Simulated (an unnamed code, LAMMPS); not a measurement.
# Zn2+ FSI- in a fluorinated ether (TTE) and diethyl carbonate and ethyl methyl carbonate, from a frame at 300 K (100 atoms): geometry optimisation, part 2 of 3

How does Zn2+ FSI- in a fluorinated ether (TTE) and diethyl carbonate and ethyl methyl carbonate, from a frame at 300 K (100 atoms) relax, and what do bonds, charges and levels look like afterwards?

unnamed code; Kohn-Sham DFT, PBE+D3(BJ), PAW (set soft_2), plane waves.

The cell: 12 F, 22 C, 21 O, 38 H, 2 N, 4 S and 1 Zn. The network of contacts between molecules at the start is that of the classical potential that made the cell. Only the Γ point is sampled, in a cell whose shortest periodic width is 11 Å.

So far. Step 3 (Single point at the start): Neighbours are counted within 1.34 Å (H-C), 1.85 Å (C-C), 1.73 Å (C-O), 1.62 Å (C-F), 1.88 Å (O-S), 2.48 Å (O-Zn), 1.98 Å (F-S), 2.02 Å (S-N).

## 4. Cell and atoms relaxed

Cell and atoms are freed together, to release stress as well as forces.

Contents of input.yaml:

```yaml
crystal:
  lattice:
    - [10.84907, 0.0, 0.0]
    - [0.0, 10.84907, 0.0]
    - [0.0, 0.0, 10.84907]
  atoms:
    [... the 100 atom lines of step 3 ...]
kpoints:
  mp_grid: { grid: [1, 1, 1] }
hamiltonian:
  xc: pbe
  dispersion: d3bj
scf:
  occupations: { method: gaussian, width: 0.05 }
output:
  forces: true
relax:
  f_tol: 0.03
  max_steps: 200
  cell: {}
```

Run with:

```sh
> dft run input.yaml --threads 4 --pin off --max-ram 8192MiB --backend cpu --events-out ev --progress --plain --runs-dir out
```

Numbers of over 12 decimals in the logs are rounded to 6 here.

Log:

```text
[...]
Crystal: 100 atoms, lattice volume = 1276.961 Å³
Basis set: ecut = 420 eV, 24885 PW (Γ), exchange–correlation on 150×150×150 points (8 copies of the dense FFT grid, shifted against one another)
Bands: 291, of which v1, the nominal top of the filled ones, is band 191 counted from 1 (190 counted from 0)
Symmetry: 1 space group operations
[...]
k-points: 1
[...]
SCF iter   1: F=—  HF=-35421.202451 eV  |F-HF|=—  |Δ(HF+E_count)|=         —  Δρ=5.34e-3  dr2=6.06e-1  ethr=1.77e-3  ⟨swp⟩=5.0  Hψ=1262  notcnv=0  defer=82
[...]
SCF iter  11: F=-35420.989517 eV  HF=-35420.989517 eV  |F-HF|=5.87e-9  |Δ(HF+E_count)|=   3.30e-8  Δρ=9.74e-7  dr2=1.33e-8  ethr=2.62e-11  ⟨swp⟩=4.0  Hψ=822  notcnv=0
SCF 1 converged in 11 iterations: F = -35420.989517 eV  dr2 = 1.33e-8
[...]
relax step   1: F+E_penalty+E_count = -35420.98951670 eV  Δ(F+E_penalty+E_count) = +0.000e0 eV  max|allowed force component| = 5.004e0 eV/Å  Δτ_max = 0.0000 Å  P = +2.650 GPa  Ω = 1276.961 Å³  (11 SCF iters, dr2 threshold 1.00e-7 eV, accepted)
[... from here on, the SCF cycles and remarks between the steps are left out ...]
relax step   2: F+E_penalty+E_count = -35424.98516099 eV  Δ(F+E_penalty+E_count) = -3.996e0 eV  max|allowed force component| = 3.274e0 eV/Å  Δτ_max = 0.1937 Å  P = +0.438 GPa  Ω = 1303.321 Å³  energy of the carried Pulay correction = -8.237e-2 eV  (9 SCF iters, dr2 threshold 1.00e-5 eV, accepted)
relax step   3: F+E_penalty+E_count = -35426.04955761 eV  Δ(F+E_penalty+E_count) = -1.064e0 eV  max|allowed force component| = 1.676e0 eV/Å  Δτ_max = 0.1947 Å  P = -0.636 GPa  Ω = 1295.101 Å³  energy of the carried Pulay correction = -5.687e-2 eV  (8 SCF iters, dr2 threshold 1.00e-5 eV, accepted)
relax step   4: F+E_penalty+E_count = -35426.52944874 eV  Δ(F+E_penalty+E_count) = -4.799e-1 eV  max|allowed force component| = 9.766e-1 eV/Å  Δτ_max = 0.2000 Å  P = -0.396 GPa  Ω = 1266.741 Å³  energy of the carried Pulay correction = +3.239e-2 eV  (8 SCF iters, dr2 threshold 1.00e-5 eV, accepted)
relax step   5: F+E_penalty+E_count = -35426.77379617 eV  Δ(F+E_penalty+E_count) = -2.443e-1 eV  max|allowed force component| = 5.602e-1 eV/Å  Δτ_max = 0.1946 Å  P = -0.263 GPa  Ω = 1248.927 Å³  energy of the carried Pulay correction = +8.949e-2 eV  (8 SCF iters, dr2 threshold 1.00e-5 eV, accepted)
relax step   6: F+E_penalty+E_count = -35426.91519210 eV  Δ(F+E_penalty+E_count) = -1.414e-1 eV  max|allowed force component| = 3.946e-1 eV/Å  Δτ_max = 0.1971 Å  P = -0.185 GPa  Ω = 1233.942 Å³  energy of the carried Pulay correction = +1.381e-1 eV  (8 SCF iters, dr2 threshold 1.00e-5 eV, accepted)
relax step   7: F+E_penalty+E_count = -35426.97991323 eV  Δ(F+E_penalty+E_count) = -6.472e-2 eV  max|allowed force component| = 2.068e-1 eV/Å  Δτ_max = 0.1922 Å  P = -0.009 GPa  Ω = 1231.266 Å³  energy of the carried Pulay correction = +1.469e-1 eV  (7 SCF iters, dr2 threshold 9.73e-6 eV, accepted)
relax step   8: F+E_penalty+E_count = -35427.02399680 eV  Δ(F+E_penalty+E_count) = -4.408e-2 eV  max|allowed force component| = 2.009e-1 eV/Å  Δτ_max = 0.1992 Å  P = -0.126 GPa  Ω = 1228.619 Å³  energy of the carried Pulay correction = +1.556e-1 eV  (8 SCF iters, dr2 threshold 2.67e-6 eV, accepted)
relax step   9: F+E_penalty+E_count = -35427.05343363 eV  Δ(F+E_penalty+E_count) = -2.944e-2 eV  max|allowed force component| = 1.708e-1 eV/Å  Δτ_max = 0.1948 Å  P = -0.039 GPa  Ω = 1229.315 Å³  energy of the carried Pulay correction = +1.533e-1 eV  (8 SCF iters, dr2 threshold 2.52e-6 eV, accepted)
relax step  10: F+E_penalty+E_count = -35427.08174031 eV  Δ(F+E_penalty+E_count) = -2.831e-2 eV  max|allowed force component| = 1.826e-1 eV/Å  Δτ_max = 0.1903 Å  P = -0.171 GPa  Ω = 1226.935 Å³  energy of the carried Pulay correction = +1.611e-1 eV  (8 SCF iters, dr2 threshold 1.82e-6 eV, accepted)
relax step  11: F+E_penalty+E_count = -35427.10070339 eV  Δ(F+E_penalty+E_count) = -1.896e-2 eV  max|allowed force component| = 1.974e-1 eV/Å  Δτ_max = 0.1927 Å  P = -0.006 GPa  Ω = 1227.526 Å³  energy of the carried Pulay correction = +1.592e-1 eV  (8 SCF iters, dr2 threshold 2.08e-6 eV, accepted)
relax step  12: F+E_penalty+E_count = -35427.12139034 eV  Δ(F+E_penalty+E_count) = -2.069e-2 eV  max|allowed force component| = 1.733e-1 eV/Å  Δτ_max = 0.1298 Å  P = -0.106 GPa  Ω = 1225.392 Å³  energy of the carried Pulay correction = +1.662e-1 eV  (8 SCF iters, dr2 threshold 2.44e-6 eV, accepted)
relax step  13: F+E_penalty+E_count = -35427.12960194 eV  Δ(F+E_penalty+E_count) = -8.212e-3 eV  max|allowed force component| = 2.647e-1 eV/Å  Δτ_max = 0.0477 Å  P = +0.082 GPa  Ω = 1224.899 Å³  energy of the carried Pulay correction = +1.678e-1 eV  (7 SCF iters, dr2 threshold 1.88e-6 eV, accepted)
relax step  14: F+E_penalty+E_count = -35427.14270521 eV  Δ(F+E_penalty+E_count) = -1.310e-2 eV  max|allowed force component| = 1.110e-1 eV/Å  Δτ_max = 0.1045 Å  P = -0.061 GPa  Ω = 1224.680 Å³  energy of the carried Pulay correction = +1.685e-1 eV  (7 SCF iters, dr2 threshold 4.38e-6 eV, accepted)
[...]
relax step  57: F+E_penalty+E_count = -35427.21420167 eV  Δ(F+E_penalty+E_count) = +9.632e-2 eV  max|allowed force component| = 2.779e-2 eV/Å  Δτ_max = 0.0000 Å  P = -0.093 GPa  Ω = 1184.331 Å³  stress off target by 1.84e-1 GPa  SCF on the basis re-selected at this cell (its energy is not comparable with the rows above)  (7 SCF iters)
[...]
relax step  62: F+E_penalty+E_count = -35427.29781321 eV  Δ(F+E_penalty+E_count) = -1.283e-3 eV  max|allowed force component| = 4.120e-2 eV/Å  Δτ_max = 0.0589 Å  P = -0.032 GPa  Ω = 1163.985 Å³  energy of the carried Pulay correction = +6.511e-2 eV  (9 SCF iters, dr2 threshold 9.59e-8 eV, accepted)
relax step  63: F+E_penalty+E_count = -35427.29961588 eV  Δ(F+E_penalty+E_count) = -1.803e-3 eV  max|allowed force component| = 2.553e-2 eV/Å  Δτ_max = 0.0569 Å  P = -0.022 GPa  Ω = 1163.738 Å³  energy of the carried Pulay correction = +6.590e-2 eV  (9 SCF iters, dr2 threshold 1.06e-7 eV, accepted)
relax step  64: F+E_penalty+E_count = -35427.30220522 eV  Δ(F+E_penalty+E_count) = -2.589e-3 eV  max|allowed force component| = 2.617e-2 eV/Å  Δτ_max = 0.0304 Å  P = -0.003 GPa  Ω = 1163.041 Å³  energy of the carried Pulay correction = +6.803e-2 eV  (10 SCF iters, accepted)
relax step  65: F+E_penalty+E_count = -35427.25319535 eV  Δ(F+E_penalty+E_count) = +4.901e-2 eV  max|allowed force component| = 2.665e-2 eV/Å  Δτ_max = 0.0000 Å  P = -0.027 GPa  Ω = 1163.041 Å³  stress off target by 1.22e-1 GPa  SCF on the basis re-selected at this cell (its energy is not comparable with the rows above)  (6 SCF iters)
relax step  66: F+E_penalty+E_count = -35427.27097914 eV  Δ(F+E_penalty+E_count) = -1.778e-2 eV  max|allowed force component| = 1.050e-1 eV/Å  Δτ_max = 0.1425 Å  P = -0.087 GPa  Ω = 1158.599 Å³  energy of the carried Pulay correction = +1.405e-2 eV  (10 SCF iters, dr2 threshold 3.73e-8 eV, accepted)
relax step  67: F+E_penalty+E_count = -35427.28364116 eV  Δ(F+E_penalty+E_count) = -1.266e-2 eV  max|allowed force component| = 1.481e-1 eV/Å  Δτ_max = 0.0342 Å  P = +0.029 GPa  Ω = 1155.203 Å³  energy of the carried Pulay correction = +2.449e-2 eV  (7 SCF iters, dr2 threshold 6.89e-7 eV, accepted)
relax step  68: F+E_penalty+E_count = -35427.28488621 eV  Δ(F+E_penalty+E_count) = -1.245e-3 eV  max|allowed force component| = 1.004e-1 eV/Å  Δτ_max = 0.0201 Å  P = +0.032 GPa  Ω = 1155.048 Å³  energy of the carried Pulay correction = +2.485e-2 eV  (6 SCF iters, dr2 threshold 1.37e-6 eV, accepted)
relax step  69: F+E_penalty+E_count = -35427.28542715 eV  Δ(F+E_penalty+E_count) = -5.409e-4 eV  max|allowed force component| = 2.766e-2 eV/Å  Δτ_max = 0.0228 Å  P = -0.001 GPa  Ω = 1155.184 Å³  energy of the carried Pulay correction = +2.443e-2 eV  (6 SCF iters, dr2 threshold 6.30e-7 eV, accepted)
relax step  70: F+E_penalty+E_count = -35427.26287213 eV  Δ(F+E_penalty+E_count) = +2.256e-2 eV  max|allowed force component| = 2.650e-2 eV/Å  Δτ_max = 0.0000 Å  P = -0.005 GPa  Ω = 1155.184 Å³  stress off target by 6.58e-2 GPa  SCF on the basis re-selected at this cell (its energy is not comparable with the rows above)  (7 SCF iters)
relax step  71: F+E_penalty+E_count = -35427.27767393 eV  Δ(F+E_penalty+E_count) = -1.480e-2 eV  max|allowed force component| = 6.636e-2 eV/Å  Δτ_max = 0.0849 Å  P = -0.014 GPa  Ω = 1151.530 Å³  energy of the carried Pulay correction = +1.230e-2 eV  (10 SCF iters, dr2 threshold 1.08e-8 eV, accepted)
relax step  72: F+E_penalty+E_count = -35427.27441168 eV  Δ(F+E_penalty+E_count) = +3.262e-3 eV  max|allowed force component| = 2.456e-2 eV/Å  Δτ_max = 0.0429 Å  P = +0.016 GPa  Ω = 1152.729 Å³  energy of the carried Pulay correction = +8.313e-3 eV  (8 SCF iters, dr2 threshold 2.75e-7 eV, accepted)
relax step  73: F+E_penalty+E_count = -35427.26445893 eV  Δ(F+E_penalty+E_count) = +9.953e-3 eV  max|allowed force component| = 2.457e-2 eV/Å  Δτ_max = 0.0000 Å  P = +0.014 GPa  Ω = 1152.729 Å³  stress off target by 4.05e-2 GPa  SCF on the basis re-selected at this cell (its energy is not comparable with the rows above)  (6 SCF iters)
[...]
SCF converged after 6 iterations
Free energy (F): -35427.264459 eV
[...]
Internal energy: -35427.264459 eV  (E = F + TS)
E sigma→0 (E₀):  -35427.264459 eV
Fermi energy:    1.870031 eV
[...]
--- Forces (eV/Å), atoms counted from 1 ---
  atom   1  F      0.00321683     0.00011144     0.00045130
  atom   2  C     -0.00074839    -0.00189724    -0.00477054
  atom   3  F     -0.00094895    -0.00098300     0.00560275
  atom   4  C      0.00588468     0.00030247    -0.00362761
  atom   5  F     -0.00001353     0.00140254     0.00003888
  atom   6  F     -0.00348433     0.00066527     0.00560156
  atom   7  O     -0.00182929    -0.00053571    -0.00107153
  atom   8  C      0.00242623     0.00247443     0.00004103
  atom   9  C      0.00395821    -0.00735069     0.00401251
  atom  10  F     -0.00562981     0.00336435    -0.00433883
  atom  11  F      0.00208501     0.00143669     0.00215737
  atom  12  C      0.00115046     0.00543252    -0.00246586
  atom  13  F     -0.00637587    -0.00095602    -0.00159819
  atom  14  F      0.00155986     0.00021991    -0.00020628
[...]
atom  99  F      0.00134948    -0.00059385    -0.00156731
  atom 100  Zn    -0.00228318     0.00106938    -0.00376361
  max |Σ_I F_I| component: 8.41e-6 eV/Å
--- Stress (GPa, compression-positive) ---
        0.011754      -0.013170      -0.020994
       -0.013170       0.028362       0.002121
       -0.020993       0.002119       0.002482
  P = ⅓ Tr σ = 0.0142 GPa (0.142 kbar)
--- Relaxed structure (68 steps of the walk, 67 accepted, 5 SCFs on fresh bases) ---
  F+E_penalty+E_count = -35427.26445893 eV   max|allowed force component| = 2.457e-2 eV/Å   (the final SCF, on the basis selected at the relaxed cell)
  cell:  # Å, volume = 1152.7291 Å³
    - [10.335733, -0.282806, -0.572743]
    - [-0.282806, 10.843475, 0.239252]
    - [-0.572743, 0.239252, 10.329009]
  atoms:
    - { symbol: F, position: [0.123839, 0.333029, 0.902659] }
    - { symbol: C, position: [1.026886, 0.265142, 0.956883] }
    - { symbol: F, position: [1.068153, 0.240830, 0.084357] }
    - { symbol: C, position: [1.001120, 0.141831, 0.886651] }
[...]
- { symbol: Zn, position: [0.183859, 0.631144, 0.412176] }
```

Run time: 11 min. Hardware: 4 threads of Arm Neoverse V2, shared host; peak memory 1.5 GiB.

Step by step (22 of 73):

```
step  energy less that of the first step (eV)  largest force component (eV/Å)  pressure (GPa)  volume (Å³)
   1                                   0.0000                          5.0041            2.65      1276.96
   4                                  -5.5399                          0.9766           -0.40      1266.74
   8                                  -6.0345                          0.2009           -0.13      1228.62
  11                                  -6.1112                          0.1974           -0.01      1227.53
  15                                  -6.1588                          0.2197           -0.07      1225.22
  18                                  -6.1844                          0.2931           -0.19      1225.34
  22                                  -6.2123                          0.3695           -0.13      1226.74
  25                                  -6.2318                          0.1901           -0.05      1225.42
  28                                  -6.2436                          0.0354            0.02      1224.59
  32                                  -6.2619                          0.0668           -0.10      1221.68
  35                                  -6.2637                          0.0915            0.03      1222.84
  39                                  -6.2674                          0.0433           -0.04      1223.16
  42                                  -6.2709                          0.0374            0.00      1222.62
  46                                  -6.2728                          0.0308            0.01      1222.43
 49*                                  -6.1697                          0.0250           -0.19      1222.06
  52                                  -6.3091                          0.0711            0.04      1186.16
  56                                  -6.3210                          0.0274           -0.02      1184.33
  59                                  -6.3087                          0.1335            0.06      1162.26
  63                                  -6.3101                          0.0255           -0.02      1163.74
  66                                  -6.2815                          0.1050           -0.09      1158.60
 70*                                  -6.2734                          0.0265           -0.01      1155.18
 73*                                  -6.2749                          0.0246            0.01      1152.73
```

Relaxation steps marked * repeat the geometry before them on a plane-wave basis chosen anew for their cell, so energy and pressure can jump there. Other such steps can lie between the rows shown. Relaxation step 27 was tried and not accepted.

```
     cell as run  before   after  change
           a (Å)  10.849  10.355  -4.5 %
           b (Å)  10.849  10.850  +0.0 %
           c (Å)  10.849  10.348  -4.6 %
           α (°)   90.00   87.33  -3.0 %
           β (°)   90.00   96.38  +7.1 %
           γ (°)   90.00   93.13  +3.5 %
volume (Å³/atom)   12.77   11.53  -9.7 %
```

The atoms that moved most (Å, as changes of fractional coordinates times the final cell):

```
atom      dx      dy      dz  length
 H49  -1.296  -1.290   0.428   1.878
 F99  -1.248  -0.059   1.148   1.696
 F95  -0.582  -0.010  -1.537   1.644
 H48   1.555  -0.200  -0.297   1.595
 H75  -0.249  -1.529   0.012   1.549
 F11  -0.889   0.965  -0.411   1.375
 O94   0.830  -0.866  -0.669   1.373
 H51  -1.346  -0.178   0.181   1.370
```

The relaxation changed the energy by -62.7 meV/atom, and atoms moved by 0.82 Å r.m.s., 1.9 Å at most.

## 5. Structure statistics after relaxation

Bonds before and after, by the cutoffs listed below:

```
pair  bonds before  bonds after  mean before (Å)  mean after (Å)  spread before (Å)  spread after (Å)
 H-C            38           38            1.087           1.095              0.034             0.002
 C-C             8            8            1.528           1.522              0.028             0.016
 C-O            22           22            1.359           1.363              0.072             0.084
 C-F             8            8            1.358           1.369              0.029             0.006
 O-S             8            8            1.458           1.450              0.019             0.016
O-Zn             6            6            1.943           2.103              0.096             0.042
 F-S             4            4            1.583           1.594              0.014             0.013
 S-N             4            4            1.561           1.583              0.030             0.021
```

Density 1.57 g/cm³, 11.53 Å³ an atom.

g(r), total and by pair (bins of 0.2 Å):

```
r (Å)  total   H-H    H-C   H-O   H-F   H-S   H-N
 1.00   3.02  0.00  18.05  0.00  0.00  0.00  0.00
 1.20   0.24  0.00   0.00  0.00  0.00  0.00  0.00
 1.40   1.59  0.00   0.00  0.00  0.00  0.00  0.00
 1.60   0.60  0.00   0.00  0.00  0.00  0.00  0.00
 1.80   0.87  6.02   0.00  0.00  0.00  0.00  0.00
 2.00   0.55  0.00   0.00  2.58  0.98  0.00  0.00
 2.20   1.04  0.12   3.39  0.25  0.00  0.00  0.00
 2.40   1.01  1.06   0.18  0.97  0.17  0.00  0.00
 2.60   1.11  2.21   0.80  2.09  1.48  0.00  0.00
 2.80   0.75  0.55   0.41  1.48  1.03  0.36  1.49
 3.00   0.76  1.44   0.73  0.51  0.89  0.32  0.66
 3.20   0.91  0.50   1.18  0.85  1.06  1.78  1.17
 3.40   0.87  0.94   0.80  0.85  1.06  0.52  0.52
 3.60   0.78  0.34   0.59  1.07  0.70  0.70  0.45
 3.80   0.99  0.53   1.13  1.19  0.56  1.90  0.43
 4.00   1.04  0.87   1.00  0.90  1.31  1.12  1.11
 4.20   1.10  0.97   0.82  1.27  1.02  1.54  1.03
 4.40   1.01  1.05   0.62  1.04  1.20  1.40  2.46
 4.60   0.95  1.02   1.01  1.06  1.05  0.99  1.14
 4.80   1.12  1.21   1.15  1.08  1.67  0.92  0.79
 5.00   1.26  0.90   1.61  1.33  1.17  1.19  1.47
```

Bonds by pair of elements; cutoffs follow the first minimum of g(r), held within bounds set by covalent radii, and pairs that aren't listed don't count as bonded:

```
pair A-B  cutoff (Å)  bonds  mean length (Å)  spread (Å)  shortest (Å)  B about A  A about B
     H-C        1.34     38             1.09       0.002          1.09          1       1.73
     C-C        1.85      8             1.52       0.016          1.50      0.727      0.727
     C-O        1.73     22             1.36       0.084          1.22          1       1.05
     C-F        1.62      8             1.37       0.006          1.36      0.364      0.667
     O-S        1.88      8             1.45       0.016          1.43      0.381          2
    O-Zn         2.5      6             2.10       0.042          2.04      0.286          6
     F-S        1.98      4             1.59       0.013          1.57      0.333          1
     S-N        2.02      4             1.58       0.021          1.55          1          2
```

How many atoms have how many bonded neighbours:

```
element  mean   1   2  3   4  6
      C  3.82   0   0  4  18  0
      F     1  12   0  0   0  0
      H     1  38   0  0   0  0
      N     2   0   2  0   0  0
      O  1.71   6  15  0   0  0
      S     4   0   0  0   4  0
     Zn     6   0   0  0   0  1
```

Bond angles (no mean is given where the spread exceeds 20°):

```
 angle  count  mean (°)  spread (°)
 H-C-H     30       109           1
 C-C-H     29       111         1.4
 H-C-O     21       108         2.5
O-Zn-O     15         -           -
 O-C-O     12       120         7.9
```

Bond length by coordination (bonds to H left out):

```
element  coordination  atoms  mean bond length (Å)
      C             3      4                  1.30
      C             4     18                  1.46
      O             1      6                  1.40
      O             2     15                  1.53
```

Rings of the network by King's shortest-path rule, up to 12 atoms, one path for each pair of neighbours; H, halogens, alkali and alkaline-earth atoms are left out, and the last column divides by all other atoms, bonded or not:

```
ring size (atoms)  rings  per network atom
                6      1              0.02
```

Counting bonds as in the table, 82 % of C atoms have 4, all F atoms have 1, all H atoms have 1 and all N atoms have 2 bonded neighbours. The H-C-H angle averages 109° with a spread of 1.0°. All rings counted have 6 atoms.

(Continued in part 3 of 3.)

[Logs are printed without paths, hosts, clocks, repeated set-up lines and the standing remarks that a program may print on its own settings, such as how far it seeks lower states.]

[Hosts, paths, dates, database ids (printed as entryN), source tags and the programs' standing remarks are cut or masked in the printed files.]
